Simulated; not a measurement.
# Random alloy of the monoclinic HfO2-TiO2 line, x = 0.3125 (96 atoms): from LDA to hybrid functionals, part 2 of 2

What does exact exchange change in random alloy of the monoclinic HfO2-TiO2 line, x = 0.3125 (96 atoms)?

Kohn-Sham DFT, PBE, PAW (set soft_2), plane waves.

The cell: 22 Hf, 64 O and 10 Ti. The host structure and its lattice constant were typed by rule, without a check against the phase diagram. Only the Γ point is sampled, in a cell whose shortest periodic width is 10 Å. The levels lack spin–orbit coupling.

So far. Step 6 (Functional PBEsol): Forces differ from the reference by 50 meV/Å r.m.s., 6.8 % of their size; the pressure by -7.5 GPa and the gap by -0.022 eV. Step 7 (A changed input): The fault in the input: no occupation method (scf.occupations.method removed and scf.occupations.width removed). The fix is to set scf.occupations.method back to "fermi_dirac" and set scf.occupations.width back to 0.025.

## Step 9: The reference in detail (continued)

Electrostatic potential energy in the bc plane at fractional x = 0.135, with atoms of Hf and Ti within 0.2 Å of it. With pseudopotentials it is smooth inside the atoms' cores, unlike the true potential.

Ten even steps from '0' (-27 eV) to '9' (19 eV), each cell a mean:
```
88899877899999888888777899999
99987533589999999986323689999
99985100158999999872000268999
99985000158999999861010168999
99987311379999999974101479999
99998766799999999987656789999
78899999999999888999888999998
33589999999987445789999999975
00268999999973001489999999851
00158999999962000379999999840
11479999999974102589999999863
66889999999987656899999999987
99999877899999999998777899999
99987533578999999986323689999
99985100158999999862000278999
99974011037999999861010168999
99986100158999999874101479999
99998644689999999987556789999
77889888899998777888888999988
23578999999986323689999999874
00158999999862000378999999740
10048999999861010268999999730
00268999999873001478999999851
55689999999987556789999999876
```
Columns run along b (10.2 Å; values clipped at the 3rd and 97th percentile), rows up along c (10.5 Å). Atoms in or near the plane, at fractional coordinates: Hf at (0.02, 0.10), Hf at (0.23, 0.35), Ti at (0.02, 0.61), Ti at (0.23, 0.86), Hf at (0.52, 0.10), Hf at (0.73, 0.35), Ti at (0.52, 0.60), Hf at (0.73, 0.85).

Mean Löwdin charges: Hf +1.39, O -0.65, Ti +1.42 e. The largest share in the top eV of filled states is O p (93 % of the projected weight), and in the lowest eV of empty states Ti d (83 % of the projected weight).

## Step 10: Structure statistics

These statistics describe the geometry on which the runs were made.

Density 8.44 g/cm³, 11.12 Å³ an atom.

Pair distribution functions g(r), in bins of 0.2 Å:

| r (Å) | total | O-O | O-Hf | O-Ti | Hf-Hf | Hf-Ti | Ti-Ti |
| --- | --- | --- | --- | --- | --- | --- | --- |
| 1.90 | 0.40 | 0.00 | 0.85 | 1.02 | 0.00 | 0.00 | 0.00 |
| 2.10 | 3.29 | 0.00 | 7.48 | 7.25 | 0.00 | 0.00 | 0.00 |
| 2.30 | 0.93 | 0.00 | 2.06 | 2.14 | 0.00 | 0.00 | 0.00 |
| 2.50 | 1.05 | 2.36 | 0.00 | 0.00 | 0.00 | 0.00 | 0.00 |
| 2.70 | 1.07 | 2.41 | 0.00 | 0.00 | 0.00 | 0.00 | 0.00 |
| 2.90 | 1.23 | 2.75 | 0.00 | 0.00 | 0.00 | 0.00 | 0.00 |
| 3.10 | 0.13 | 0.29 | 0.00 | 0.00 | 0.00 | 0.00 | 0.00 |
| 3.30 | 0.68 | 0.42 | 0.00 | 0.00 | 5.17 | 4.16 | 2.28 |
| 3.50 | 1.14 | 1.11 | 0.56 | 0.54 | 3.21 | 3.23 | 7.12 |
| 3.70 | 1.13 | 0.75 | 1.75 | 1.79 | 0.00 | 0.14 | 0.00 |
| 3.90 | 1.55 | 1.32 | 1.33 | 1.35 | 3.46 | 2.92 | 4.44 |
| 4.10 | 0.83 | 1.18 | 0.69 | 0.62 | 0.22 | 0.00 | 0.00 |
| 4.30 | 0.99 | 0.14 | 2.07 | 2.15 | 0.00 | 0.00 | 0.00 |
| 4.50 | 1.21 | 0.67 | 1.89 | 1.86 | 0.70 | 0.58 | 0.85 |
| 4.70 | 0.73 | 0.99 | 0.66 | 0.62 | 0.00 | 0.00 | 0.00 |
| 4.90 | 0.72 | 0.27 | 1.34 | 1.38 | 0.00 | 0.00 | 0.00 |
| 5.10 | 1.06 | 1.57 | 0.28 | 0.25 | 2.04 | 2.31 | 1.96 |
| 5.30 | 1.44 | 2.12 | 0.90 | 0.95 | 0.77 | 1.19 | 0.00 |
| 5.50 | 0.82 | 0.89 | 0.98 | 0.90 | 0.00 | 0.00 | 0.00 |
| 5.70 | 1.17 | 0.99 | 1.09 | 1.12 | 2.04 | 2.59 | 1.04 |
| 5.90 | 0.66 | 0.69 | 0.65 | 0.63 | 0.56 | 0.68 | 0.74 |
| 6.10 | 0.99 | 1.24 | 0.72 | 0.75 | 0.90 | 1.35 | 0.69 |
| 6.30 | 0.97 | 1.34 | 0.52 | 0.55 | 1.29 | 1.46 | 0.65 |
| 6.50 | 1.03 | 0.53 | 1.38 | 1.34 | 1.68 | 1.61 | 1.83 |
| 6.70 | 1.21 | 1.06 | 1.36 | 1.42 | 0.98 | 1.33 | 0.57 |
| 6.90 | 0.75 | 0.32 | 1.37 | 1.30 | 0.08 | 0.00 | 0.18 |
| 7.10 | 0.93 | 1.01 | 0.79 | 0.77 | 1.20 | 1.25 | 1.16 |
| 7.30 | 1.13 | 1.27 | 0.89 | 0.88 | 1.56 | 1.64 | 1.45 |

Bonds by pair of elements; cutoffs follow the first minimum of g(r), held within bounds set by covalent radii, and pairs that aren't listed don't count as bonded:

| pair A-B | cutoff (Å) | bonds | mean length (Å) | spread (Å) | shortest (Å) | B about A | A about B |
| --- | --- | --- | --- | --- | --- | --- | --- |
| O-Hf | 2.82 | 154 | 2.12 | 0.079 | 1.97 | 2.41 | 7 |
| O-Ti | 2.64 | 70 | 2.12 | 0.08 | 1.98 | 1.09 | 7 |

How many atoms have how many bonded neighbours:

| element | mean | 3 | 4 | 7 |
| --- | --- | --- | --- | --- |
| Hf | 7 | 0 | 0 | 22 |
| O | 3.5 | 32 | 32 | 0 |
| Ti | 7 | 0 | 0 | 10 |

First main peaks of g(r), for some of the pairs, lie near 2.11 Å (O-Hf), 2.11 Å (O-Ti), 3.39 Å (Hf-Hf), 3.39 Å (Hf-Ti) and 3.43 Å (Ti-Ti). With the cutoffs above, all Hf atoms have 7, 50 % of O atoms have 3 and as many 4 and all Ti atoms have 7 bonded neighbours.

A closer look about Ti76, one of the 10 Ti atoms: 16 atoms, nearest first, numbered in the order of the input, with positions taken from that point.

| atom | x | y | z | distance (Å) | bonds | Löwdin charge (e) | Fx | Fy | Fz (eV/Å) |
| --- | --- | --- | --- | --- | --- | --- | --- | --- | --- |
| Ti76 | 0.00 | 0.00 | 0.00 | 0.00 | 7 | 1.43 | -0.79 | -0.22 | -0.02 |
| O31 | -1.75 | 1.08 | -0.29 | 2.07 | 3 | -0.63 | 0.37 | 0.55 | 1.37 |
| O80 | -1.20 | -1.52 | 0.74 | 2.07 | 3 | -0.63 | 1.17 | 1.81 | -1.07 |
| O84 | 0.57 | 1.44 | 1.40 | 2.09 | 4 | -0.69 | -0.50 | -0.36 | -0.47 |
| O83 | 1.52 | -1.11 | -0.93 | 2.10 | 4 | -0.68 | -0.62 | 0.55 | 0.16 |
| O77 | -0.77 | -0.65 | -1.86 | 2.11 | 3 | -0.64 | 0.30 | 0.37 | 0.94 |
| O81 | 1.02 | 1.53 | -1.17 | 2.18 | 4 | -0.68 | -0.48 | -0.71 | 0.57 |
| O94 | 1.10 | -1.04 | 1.61 | 2.21 | 4 | -0.68 | -0.48 | 0.75 | -0.11 |
| Hf26 | -2.51 | 0.41 | -2.13 | 3.32 | 7 | 1.38 | 0.80 | 0.29 | 0.01 |
| Hf73 | 0.40 | -2.15 | -2.55 | 3.36 | 7 | 1.40 | -0.17 | 0.10 | -0.36 |
| Hf85 | -0.54 | -2.10 | 2.59 | 3.38 | 7 | 1.39 | 1.65 | -0.77 | 0.28 |
| Hf74 | 2.59 | 0.45 | -2.13 | 3.38 | 7 | 1.38 | -0.87 | -0.88 | -0.78 |
| Hf75 | 2.18 | 2.57 | 0.41 | 3.39 | 7 | 1.40 | -0.74 | -0.07 | 0.65 |
| Hf51 | 2.14 | -2.59 | 0.46 | 3.39 | 7 | 1.38 | -0.41 | 1.31 | -0.25 |
| O79 | 3.29 | 1.05 | -0.30 | 3.46 | 3 | -0.62 | 0.42 | 0.29 | 0.76 |
| Hf86 | 1.69 | 0.46 | 3.03 | 3.50 | 7 | 1.39 | -0.55 | -0.67 | -0.78 |

The column of bonds counts only the pairs O-Hf within 2.82 Å, O-Ti within 2.64 Å; other neighbours, such as metal atoms beside each other in a compound, aren't counted, and periodic images can show an atom twice.

## Step 11: Summary of results

* free energy per atom: -4243.0802 eV/atom
* density: 8.444 g/cm³
* pressure: 4.209 GPa
* r.m.s. force component: 0.7323 eV/Å
* gap (highest filled to lowest empty level): 2.175 eV
* wall time of the 5 DFT runs: 11 min

**Reading.** In order of size, the gap is 2.10 eV (LDA), 2.15 eV (PBEsol), 2.17 eV (PBE), 2.49 eV (r2SCAN) and 3.66 eV (HSE06). Among the changes of functional, dispersion, potentials or spin set against this reference, functional HSE06 moves the forces most, by 109 meV/Å r.m.s. (15 %). The gap changes by +1.48 eV with HSE06.

Filled and empty levels are parted by 2.17 eV at Γ alone; the mesh holds the band edges only if they fold onto it, so the gap at this level can be narrower or closed. With the cutoffs above, all Hf atoms have 7, 50 % of O atoms have 3 and as many 4 and all Ti atoms have 7 bonded neighbours.

Caveats: The geometry was built by rule, was displaced at random and isn't relaxed at this level: its force components are 0.73 eV/Å r.m.s. The pressure of 4.2 GPa belongs to a cell and atoms that aren't relaxed at this level.

Measured cost of this study's runs, whether or not they are used above (SCF and DOS, Hf11Ti5O32, 96 atoms, k-mesh 1×1×1), all on 4 threads of AMD EPYC 7B13 (Zen 3), shared host:

| level | cutoff | wall time |
| --- | --- | --- |
| PBE | 420 eV | 34 s |
| HSE06 | 420 eV | 9 min |
| r2SCAN | 500 eV | 52 s |
| LDA | 420 eV | 30 s |
| PBEsol | 420 eV | 30 s |

[Logs are printed without paths, hosts, clocks, repeated set-up lines and the standing remarks that a program may print on its own settings, such as how far it seeks lower states.]

[Hosts, paths, dates, database ids (printed as entryN), source tags and the programs' standing remarks are cut or masked in the printed files.]
